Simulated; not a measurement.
# NH on Zr(0001), hcp start, 2x2 cell: work function, bands and core levels

Aim: how the adsorbate changes the work function, the valence spectrum and the core levels in NH on Zr(0001), hcp start, 2x2 cell.

Main program and level: unnamed code; DFT, PBE, plane-wave PAW, default files, scalar-relativistic, in the first sound run; inputs show where later runs differ.

### Step 1. The structure

The cell holds 4 atoms: 4 Zr. Cell: a = 3.230 Å, b = 3.230 Å, c = 22.755 Å, α = 90.0°, β = 90.0°, γ = 60.0°. It derives from Zr. Vacuum lies along c.

### Step 2. The clean face

The clean face is the reference for what the added atoms change.

input.yaml reads:

```yaml
crystal:
  lattice:
    - [3.23, 0.0, 0.0]
    - [1.615, 2.7972620542, 0.0]
    - [0.0, 0.0, 22.755]
  atoms:
    - { symbol: Zr, position: [0.0, 0.0, 0.670402109] }
    - { symbol: Zr, position: [0.666666667, 0.666666667, 0.556800703] }
    - { symbol: Zr, position: [0.0, 0.0, 0.443199297] }
    - { symbol: Zr, position: [0.666666667, 0.666666667, 0.329597891] }
kpoints:
  mp_grid: { grid: [18, 18, 1] }
scf:
  occupations: { method: fermi_dirac, width: 0.05 }
  n_extra_bands: 12
hamiltonian:
  xc: pbe
  pseudopotentials: { kind: paw }
output:
  forces: true
  write_potential: true
  volumetric_format: []
  dos:
    projected: true
    de: 0.05
    e_range: [-30, 12]
    method: { smearing: { sigma: 0.1, scheme: gaussian } }
efield:
  axis: 3
  dipole_correction: true
relax:
  f_tol: 0.03
  max_steps: 50
  constraints: [{ sites: [2, 3] }]
```

Command:

```
> dft run input.yaml --threads 8 --pin off --max-ram 20480MiB --backend cpu --events-out ev --progress --plain --runs-dir out
```

Numbers of over 12 decimals in the logs are rounded to 6 here.

The log of the run:

```text
scf.n_extra_bands = 12 over 24 filled bands (N_el = 48.0): the run solves 36 bands
Engine: dft, x86_64-unknown-linux-gnu
Pseudopotentials: kind: paw
Pseudopotential: Zr, paw, valence charge 12, recommended cutoff 420 eV (normal), Zr.paw
Functional definition: PBE
  parameter kappa = 0.804
  parameter beta = 0.066725
  exchange = pbe_x(kappa = kappa, mu = beta*pi^2/3)
  correlation = pbe_c(beta = beta)
Crystal: 4 atoms, lattice volume = 205.595 Å³
Basis set: ecut = 420 eV, 4109 PW (Γ), exchange–correlation on 48×48×320 points (8 copies of the dense FFT grid, shifted against one another)
Bands: 36, of which v1, the nominal top of the filled ones, is band 24 counted from 1 (23 counted from 0)
Symmetry: 6 space group operations
k-points: 37 of 324 (time reversal used)
Non-local potential: Zr, projectors of the file, l = 0: 3, l = 1: 2, l = 2: 2, l = 3: 2
PAW form: soft (Blöchl's): semilocal exchange-correlation on the pseudo side does not see the compensation charge
PAW one-centre angular grid: Zr, 590 points (default); XC on 64 Gauss nodes
Initial density: superposition of atomic densities (neutral atoms: chi_scale 0, normalization atom), corrected by the library's trained network
Initial wavefunctions: pseudopotential atomic-orbital guess
Functional: x = pbe(κ = 0.804, μ = 0.219515), c = pbe(β = 0.066725)
SCF iter   1: F=—  HF=-16733.460048 eV  |F-HF|=—  |Δ(HF+E_count)|=         —  Δρ=5.03e-3  dr2=5.61e-1  ethr=1.77e-3  p=0.000 e·Å  D=1.01e-13 V/Å  ΔV_dip=-0.00 eV  dr2_dipole=1.52e-5  V_vac-E_F(+/−)=4.14/4.14 eV  ⟨swp⟩=5.5  Hψ=5623  notcnv=0  defer=12
efield: sawtooth ramp at fractional position 0.9500 (placed from the atoms, in the widest stretch of the axis that holds none; the zero of the levels goes with the place), width 0.1000; the density the first Hamiltonian is built on has a dipole p = 0.000 e·Å; the dipole correction subtracts the counter field D = 1.01e-13 V/Å, which shifts the + side's vacuum level by -0.00 eV against the − side's; the planar-averaged density in the ramp window peaks in size at 7.5e-5 e/Å³
preconditioner: auto → LDOS  [metal: Δε(μ)=0.020 eV  Ē_g=3.546 eV  σ=0.050 eV  W_gap=0.10  n_scr=14 (ndim 8)  ℏωp=10.4 eV  f_vac=0.462  D(μ)=7.38/eV (n_scr^D=72)  β→1.0]
SCF iter   2: F=—  HF=-16733.448032 eV  |F-HF|=—  |Δ(HF+E_count)|=   1.20e-2  Δρ=1.31e-3  dr2=9.06e-3  ethr=1.17e-3  p=0.000 e·Å  D=1.84e-5 V/Å  ΔV_dip=-0.00 eV  dr2_dipole=1.40e-5  V_vac-E_F(+/−)=4.16/4.16 eV  ⟨swp⟩=1.4  Hψ=1648  notcnv=0  defer=34
SCF iter   3: F=—  HF=-16733.448413 eV  |F-HF|=—  |Δ(HF+E_count)|=   3.81e-4  Δρ=4.71e-4  dr2=3.19e-3  ethr=1.89e-5  p=0.000 e·Å  D=2.73e-6 V/Å  ΔV_dip=-0.00 eV  dr2_dipole=2.42e-7  V_vac-E_F(+/−)=4.17/4.17 eV  ⟨swp⟩=2.4  Hψ=1897  notcnv=0  defer=76
SCF iter   4: F=—  HF=-16733.448494 eV  |F-HF|=—  |Δ(HF+E_count)|=   8.05e-5  Δρ=1.88e-4  dr2=2.17e-4  ethr=6.64e-6  p=-0.000 e·Å  D=-2.79e-6 V/Å  ΔV_dip=0.00 eV  dr2_dipole=1.56e-8  V_vac-E_F(+/−)=4.17/4.17 eV  ⟨swp⟩=1.0  Hψ=1254  notcnv=0  defer=76
iter 5 did not close the SCF: its close was put off for the readings that it lacked (scf_convergence_deferred on its scf_iter line)
SCF iter   5: F=-16733.448502 eV  HF=-16733.448500 eV  |F-HF|=1.80e-6  |Δ(HF+E_count)|=   6.88e-6  Δρ=6.21e-5  dr2=1.18e-5  ethr=4.51e-7  p=-0.000 e·Å  D=-1.95e-6 V/Å  ΔV_dip=0.00 eV  dr2_dipole=9.87e-9  V_vac-E_F(+/−)=4.17/4.17 eV  ⟨swp⟩=2.1  Hψ=1652  notcnv=0  defer=76
SCF iter   6: F=-16733.448506 eV  HF=-16733.448506 eV  |F-HF|=3.81e-7  |Δ(HF+E_count)|=   5.38e-6  Δρ=2.07e-5  dr2=1.88e-6  ethr=2.45e-8  p=-0.000 e·Å  D=-9.53e-7 V/Å  ΔV_dip=0.00 eV  dr2_dipole=1.56e-9  V_vac-E_F(+/−)=4.17/4.17 eV  ⟨swp⟩=12.5  Hψ=10876  notcnv=0
WARN: efield: at this solve's end the planar-averaged density reaches 1.23e-5 e/Å³ inside the ramp window [0.9061, 0.0939] (bound 1e-5 e/Å³); the window's nearer edge stands 5.36 Å from this solve's nearest atom along the axis. Its work functions, free energy, forces, stress, dipole, levels and responses can be off, and this figure does not tell by how much. A short vacuum, a low `basis.ecutwfc` or `basis.ecutrho_ratio` and negative occupations (`scf.occupations.method`) can put density there. See the manual's quickstart, § The vacuum guard
SCF 1 converged in 6 iterations: F = -16733.448506 eV  dr2 = 1.88e-6
  greatest PAW one-centre occupation: 0.996 electrons in one spin orbital (limit 2), on the Zr atom at site 3 (counted from 0), in its partial waves of l = 0
relax step   1: F+E_penalty+E_count = -16733.44850620 eV  Δ(F+E_penalty+E_count) = +0.000e0 eV  max|allowed force component| = 6.210e-1 eV/Å  Δτ_max = 0.0000 Å  (6 SCF iters, dr2 threshold 2.25e-5 eV, accepted)
Initial density: handed on by an earlier stage of this run
Initial wavefunctions: those handed on with the density
SCF iter   1: F=—  HF=-16733.588640 eV  |F-HF|=—  |Δ(HF+E_count)|=         —  Δρ=8.11e-3  dr2=1.67e0  ethr=3.10e-3  p=-0.000 e·Å  D=-1.32e-6 V/Å  ΔV_dip=0.00 eV  dr2_dipole=1.89e-1  V_vac-E_F(+/−)=4.16/4.16 eV  ⟨swp⟩=3.8  Hψ=3386  notcnv=0  defer=66
efield: sawtooth ramp at fractional position 0.9500 (handed on by an earlier solve), width 0.1000; the density the first Hamiltonian is built on has a dipole p = -0.000 e·Å; the dipole correction subtracts the counter field D = -1.32e-6 V/Å, which shifts the + side's vacuum level by +0.00 eV against the − side's; the planar-averaged density in the ramp window peaks in size at 1.3e-5 e/Å³
preconditioner: auto → LDOS  [metal: Δε(μ)=0.012 eV  Ē_g=3.621 eV  σ=0.050 eV  W_gap=0.06  n_scr=14 (ndim 8)  ℏωp=10.4 eV  f_vac=0.468  D(μ)=6.92/eV (n_scr^D=58)  β→1.0]
SCF iter   2: F=—  HF=-16733.496095 eV  |F-HF|=—  |Δ(HF+E_count)|=   9.25e-2  Δρ=4.90e-3  dr2=2.39e-1  ethr=3.10e-3  p=0.011 e·Å  D=1.01e-2 V/Å  ΔV_dip=-0.23 eV  dr2_dipole=4.12e-2  V_vac-E_F(+/−)=3.95/4.18 eV  ⟨swp⟩=2.1  Hψ=2208  notcnv=0  defer=74
SCF iter   3: F=—  HF=-16733.477908 eV  |F-HF|=—  |Δ(HF+E_count)|=   1.82e-2  Δρ=1.97e-3  dr2=5.40e-2  ethr=4.98e-4  p=0.005 e·Å  D=4.81e-3 V/Å  ΔV_dip=-0.11 eV  dr2_dipole=9.21e-3  V_vac-E_F(+/−)=4.08/4.19 eV  ⟨swp⟩=2.6  Hψ=2081  notcnv=0  defer=74
SCF iter   4: F=—  HF=-16733.472885 eV  |F-HF|=—  |Δ(HF+E_count)|=   5.02e-3  Δρ=4.36e-4  dr2=5.42e-3  ethr=1.13e-4  p=0.005 e·Å  D=4.41e-3 V/Å  ΔV_dip=-0.10 eV  dr2_dipole=2.12e-3  V_vac-E_F(+/−)=4.09/4.19 eV  ⟨swp⟩=2.3  Hψ=1855  notcnv=0  defer=74
[...]
SCF iter   3: F=—  HF=-16733.493829 eV  |F-HF|=—  |Δ(HF+E_count)|=   3.51e-3  Δρ=7.23e-4  dr2=4.08e-3  ethr=1.16e-4  p=0.001 e·Å  D=1.27e-3 V/Å  ΔV_dip=-0.03 eV  dr2_dipole=1.04e-4  V_vac-E_F(+/−)=4.16/4.19 eV  ⟨swp⟩=2.0  Hψ=1980  notcnv=0  defer=73
SCF iter   4: F=—  HF=-16733.493109 eV  |F-HF|=—  |Δ(HF+E_count)|=   7.20e-4  Δρ=2.02e-4  dr2=1.56e-4  ethr=8.51e-6  p=0.001 e·Å  D=8.64e-4 V/Å  ΔV_dip=-0.02 eV  dr2_dipole=3.19e-5  V_vac-E_F(+/−)=4.17/4.19 eV  ⟨swp⟩=2.1  Hψ=1970  notcnv=0  defer=75
SCF iter   5: F=-16733.493143 eV  HF=-16733.493151 eV  |F-HF|=8.33e-6  |Δ(HF+E_count)|=   4.28e-5  Δρ=6.62e-5  dr2=1.64e-5  ethr=3.68e-8  p=0.001 e·Å  D=6.28e-4 V/Å  ΔV_dip=-0.01 eV  dr2_dipole=1.21e-6  V_vac-E_F(+/−)=4.17/4.18 eV  ⟨swp⟩=14.5  Hψ=11626  notcnv=0
WARN: efield: at this solve's end the planar-averaged density reaches 1.04e-5 e/Å³ inside the ramp window [0.9048, 0.0927] (bound 1e-5 e/Å³); the window's nearer edge stands 5.39 Å from this solve's nearest atom along the axis. Its work functions, free energy, forces, stress, dipole, levels and responses can be off, and this figure does not tell by how much. A short vacuum, a low `basis.ecutwfc` or `basis.ecutrho_ratio` and negative occupations (`scf.occupations.method`) can put density there. See the manual's quickstart, § The vacuum guard
SCF 3 converged in 5 iterations: F = -16733.493143 eV  dr2 = 1.64e-5
relax step   3: F+E_penalty+E_count = -16733.49314300 eV  Δ(F+E_penalty+E_count) = -2.055e-2 eV  max|allowed force component| = 6.888e-2 eV/Å  Δτ_max = 0.0614 Å  (5 SCF iters, dr2 threshold 1.77e-5 eV, accepted)
SCF iter   1: F=—  HF=-16733.494417 eV  |F-HF|=—  |Δ(HF+E_count)|=         —  Δρ=6.56e-4  dr2=1.44e-2  ethr=2.00e-4  p=0.001 e·Å  D=6.28e-4 V/Å  ΔV_dip=-0.01 eV  dr2_dipole=3.05e-3  V_vac-E_F(+/−)=4.17/4.18 eV  ⟨swp⟩=2.2  Hψ=2245  notcnv=0  defer=72
efield: sawtooth ramp at fractional position 0.9488 (handed on by an earlier solve), width 0.1000; the density the first Hamiltonian is built on has a dipole p = 0.001 e·Å; the dipole correction subtracts the counter field D = 6.28e-4 V/Å, which shifts the + side's vacuum level by -0.01 eV against the − side's; the planar-averaged density in the ramp window peaks in size at 1.0e-5 e/Å³
preconditioner: auto → LDOS  [metal: Δε(μ)=0.013 eV  Ē_g=3.573 eV  σ=0.050 eV  W_gap=0.07  n_scr=14 (ndim 8)  ℏωp=10.4 eV  f_vac=0.465  D(μ)=7.40/eV (n_scr^D=72)  β→1.0]
SCF iter   2: F=—  HF=-16733.493858 eV  |F-HF|=—  |Δ(HF+E_count)|=   5.59e-4  Δρ=3.31e-4  dr2=9.55e-4  ethr=3.00e-5  p=0.001 e·Å  D=1.10e-3 V/Å  ΔV_dip=-0.02 eV  dr2_dipole=1.00e-6  V_vac-E_F(+/−)=4.16/4.18 eV  ⟨swp⟩=1.0  Hψ=1628  notcnv=0  defer=72
SCF iter   3: F=—  HF=-16733.493818 eV  |F-HF|=—  |Δ(HF+E_count)|=   3.98e-5  Δρ=1.34e-4  dr2=1.77e-4  ethr=1.99e-6  p=0.001 e·Å  D=8.84e-4 V/Å  ΔV_dip=-0.02 eV  dr2_dipole=2.48e-6  V_vac-E_F(+/−)=4.16/4.18 eV  ⟨swp⟩=2.1  Hψ=1839  notcnv=0  defer=72
SCF iter   4: F=—  HF=-16733.493799 eV  |F-HF|=—  |Δ(HF+E_count)|=   1.94e-5  Δρ=2.85e-5  dr2=8.63e-6  ethr=3.69e-7  p=0.001 e·Å  D=9.43e-4 V/Å  ΔV_dip=-0.02 eV  dr2_dipole=9.20e-7  V_vac-E_F(+/−)=4.16/4.18 eV  ⟨swp⟩=2.2  Hψ=1732  notcnv=0  defer=72
SCF iter   5: F=—  HF=-16733.493673 eV  |F-HF|=—  |Δ(HF+E_count)|=   1.26e-4  Δρ=8.76e-6  dr2=3.06e-7  ethr=1.80e-8  p=0.001 e·Å  D=9.68e-4 V/Å  ΔV_dip=-0.02 eV  dr2_dipole=4.04e-10  V_vac-E_F(+/−)=4.16/4.18 eV  ⟨swp⟩=1.7  Hψ=1507  notcnv=0  defer=72
SCF iter   6: F=-16733.493673 eV  HF=-16733.493673 eV  |F-HF|=4.33e-9  |Δ(HF+E_count)|=   9.12e-8  Δρ=2.43e-6  dr2=2.10e-8  ethr=2.08e-10  p=0.001 e·Å  D=9.75e-4 V/Å  ΔV_dip=-0.02 eV  dr2_dipole=1.42e-9  V_vac-E_F(+/−)=4.16/4.18 eV  ⟨swp⟩=12.7  Hψ=9100  notcnv=0
WARN: efield: at this solve's end the planar-averaged density reaches 1.02e-5 e/Å³ inside the ramp window [0.9048, 0.0927] (bound 1e-5 e/Å³); the window's nearer edge stands 5.39 Å from this solve's nearest atom along the axis. Its work functions, free energy, forces, stress, dipole, levels and responses can be off, and this figure does not tell by how much. A short vacuum, a low `basis.ecutwfc` or `basis.ecutrho_ratio` and negative occupations (`scf.occupations.method`) can put density there. See the manual's quickstart, § The vacuum guard
SCF 4 converged in 6 iterations: F = -16733.493673 eV  dr2 = 2.10e-8
relax step   4: F+E_penalty+E_count = -16733.49367287 eV  Δ(F+E_penalty+E_count) = -5.299e-4 eV  max|allowed force component| = 2.473e-2 eV/Å  Δτ_max = 0.0110 Å  (6 SCF iters, accepted)
NSCF: frozen V_eff on 37 k-points
the band table was solved once a step of the walk had ended and its energy, with any forces and stress, was formed, with the checks that follow a solve (6173 applications of the Hamiltonian). They found nothing against the state; the energy, forces and stress were not computed again (output.eigenvalues in the input reference)
WARN: The output density's exchange-correlation potential varies sharply where the density is thin. Do not read a vacuum level from v_tot or v_xc, or from such a field of the output density. On a cell that repeats whose density bears no net charge and no dipole along the vacuum's axis use v_es (v_loc + v_h of the components); under efield.dipole_correction with no amplitude use v_es + v_field, which holds any externa [...]
SCF converged after 6 iterations
Free energy (F): -16733.493673 eV
Harris-Foulkes:  -16733.493673 eV  (|F-HF|=4.33e-9)
Internal energy: -16733.434026 eV  (E = F + TS)
E sigma→0 (E₀):  -16733.463850 eV
Entropy (-TS):   -0.059646 eV (-14.912 meV/atom)
Fermi energy:    4.185519 eV
Dipole field:    D = 0.001025 V/Å  (p = 0.001164 e·Å, saw-weighted, corrected)
Work function:   Φ+ = 4.1589 eV   Φ− = 4.1823 eV
Levels:          The Fermi level and band energies are counted from a zero that moves with the ramp; work functions are not
Vacuum region:   at the solve's end the planar-averaged density reaches 1.02e-5 e/Å³ inside the ramp window [0.9048, 0.0927] (bound 1e-5 e/Å³)
--- Per-component energies (eV) ---
  E_band       = -857.750131
  E_kinetic    = 1325.804289
  E_local      = -29614.392172  (includes V_loc(G=0)·N_el)
  E_nonlocal   = 323.541959
  E_hartree    = 14094.152964
  E_xc         = -642.804210
  E_vxc        = -758.561523  (∫ρ·V_xc dr)
  E_paw        = -11816.647276  (= ΣΔE_a)
  E_vpaw       = -322.451350  (= ΣTr[D̂ρ^β])
  E_aug_tail   = 0.000098  (compensation charges beyond the density's cutoff)
  E_efield     = 0.000001  (sawtooth field / dipole correction)
  E_vefield    = -0.001702  (∫n·V_field dr)
  E_ewald      = 9596.910322
  E_smearing   = -0.059646  (= −TS)
  E_closure    = -0.000000  (closes the sum)
  Σ components = -16733.493673   (vs F -16733.493673, Δ=0.00e0)
--- Forces (eV/Å), atoms counted from 1 ---
  atom   1  Zr    -0.00000000     0.00000000     0.00304958
  atom   2  Zr     0.00000000    -0.00000000    -0.02472732
  atom   3  Zr     0.00000000     0.00000000    -0.50665700
  atom   4  Zr    -0.00000000     0.00000000     0.52829718
  max |Σ_I F_I| component: 3.76e-5 eV/Å
--- Band table (eV; the first three rows and the last of 37) ---
  k-point 0: bands = [... 20 lower, 3.9329, 4.2358, 4.7262, 4.8150, 4.9547, 4.9547, 5.0520, 5.0520, ... 8 higher]
  k-point 1: bands = [... 20 lower, 3.8918, 4.2370, 4.6202, 4.6880, 4.9041, 5.0092, 5.0217, 5.1219, ... 8 higher]
  k-point 2: bands = [... 20 lower, 3.7568, 4.1526, 4.3788, 4.4838, 4.6935, 4.8426, 5.1105, 5.2078, ... 8 higher]
  k-point 36: bands = [... 20 lower, 3.1487, 3.3630, 3.4368, 4.2308, 4.2468, 4.2951, 4.3473, 4.4526, ... 8 higher]
--- Relaxed structure (4 steps of the walk, 4 accepted, 0 SCFs on fresh bases) ---
  F+E_penalty+E_count = -16733.49367287 eV   max|allowed force component| = 2.473e-2 eV/Å
  atoms:
    - { symbol: Zr, position: [7.259945355846262e-19, 0, 0.667617] }
    - { symbol: Zr, position: [0.666667, 0.666667, 0.560772] }
    - { symbol: Zr, position: [0.0, 0.0, 0.443199] }
    - { symbol: Zr, position: [0.666667, 0.666667, 0.329598] }
```

Run time: 5 s. Hardware: 8 threads of Intel Xeon 6975P-C (Granite Rapids), shared host; peak memory 0.88 GiB; 35 s of CPU time.

Relaxation path:

| step | energy less that of the first step (eV) | largest force component (eV/Å) |
| --- | --- | --- |
| 1 | 0.0000 | 0.6210 |
| 2 | -0.0241 | 0.5316 |
| 3 | -0.0446 | 0.0689 |
| 4 | -0.0452 | 0.0247 |

Forces are held to the 6 operations that the run works with; a distortion that breaks them can't arise in this run.

The atoms that moved most (Å):

```csv
atom,dx,dy,dz,length
Zr2,0.000,0.000,0.090,0.090
Zr1,0.000,0.000,-0.063,0.063
```

The relaxed structure:

```xyz
4
Lattice="3.2300 0.0000 0.0000 1.6150 2.7973 0.0000 0.0000 0.0000 22.7550" Properties=species:S:1:pos:R:3
Zr    0.0000    0.0000   15.1916
Zr    3.2300    1.8648   12.7604
Zr    0.0000    0.0000   10.0850
Zr    3.2300    1.8648    7.5000
```

Numbers from this step:

| Item | Value |
| --- | --- |
| free energy | -16733.4937 eV |
| energy at zero smearing | -16733.4638 eV |
| smearing term TS | 0.05965 eV |
| Fermi energy | 4.186 eV |
| symmetry operations | 6 |
| zero of energy | Fermi level |
| share of occupied states in no projected shell | 0.0069 of the occupied states in the window |
| DOS at the Fermi level | 7.377 states/eV/cell |
| work function, upper face | 4.159 eV |
| work function, lower face | 4.181 eV |

The planar mean, electrostatic potential oscillates, so the rows of the table below give means over windows of 1 Å about each position, cut where the curve ends. Its maxima inside the range that stand out by 2 % of the span (Å: eV): 8.8: -0.0689, 11.4: 0.223, 13.9: -1.02. Its minima: 7.5: -18.1, 10.1: -17.9, 12.8: -17.8, 15.2: -18.1.

From the Fermi level. Table of planar mean, electrostatic potential by z; means over each step:

z (Å), planar mean, electrostatic potential (eV) and a bar from the least value:
```
        0        4.2 ##############################
        1        4.2 ##############################
        2        4.2 ##############################
        3        4.2 ##############################
        4        4.1 ##############################
        5        3.9 #############################
        6        1.6 ##########################
        7      -10.9 #######
        8      -10.5 #######
        9       -2.3 ####################
       10      -15.2 
       11       -4.0 #################
       12       -6.2 ##############
       13      -14.0 ##
       14       -2.7 ###################
       15      -14.7 #
       16       -5.7 ###############
       17        2.8 ############################
       18        4.0 ##############################
       19        4.1 ##############################
       20        4.2 ##############################
       21        4.2 ##############################
       22        4.2 ##############################
```

Recipe: projected DOS times atomic cross section and asymmetry factor (linear light, 54.7° from the polarisation), occupied states only, Fermi edge at 300 K, a Lorentzian width of 0.05 eV growing by 0.03 eV per eV of binding energy, and a resolution of 0.2 eV. Each atom is damped by exp[−depth/(λ cos θ)], θ = 75° from the normal, λ from the universal curve. Curves are cut 10 eV under the photon energy, above any shell that the free atom's threshold puts out of reach, or at the lower edge of the window: 11.2 eV at 21.2 eV, 29.1 eV at 100 eV, 29.1 eV at 1486.7 eV, 29.1 eV at 5950 eV and 29.1 eV at 9251.7 eV. Matrix elements of the solid and inelastic losses aren't modelled, nor non-dipole terms, which matter above 3 keV.

How the area divides among the shells (%):

```
shell  21.2 eV  100 eV  1486.7 eV  5950 eV  9251.7 eV
Zr 5s      0.2     2.9        1.3      2.6        3.5
Zr 4p      0.0    78.5       87.3     94.3       94.4
Zr 4d     99.7    18.5       11.4      3.1        2.0
```

At the Fermi level the DOS is 7.38 states/eV a cell, and on the broadened curves Zr 4d holds 86 % of the total there.

[end of part 1 of 4]

[Logs are printed without paths, hosts, clocks, repeated set-up lines and the standing remarks that a program may print on its own settings, such as how far it seeks lower states.]

[Hosts, paths, dates, database ids (printed as entryN), source tags and the programs' standing remarks are cut or masked in the printed files.]

[Maps of the electrostatic potential energy from the program leave out the sawtooth potential of an applied field or a dipole correction, so their vacuum need not be flat; work functions include it.]
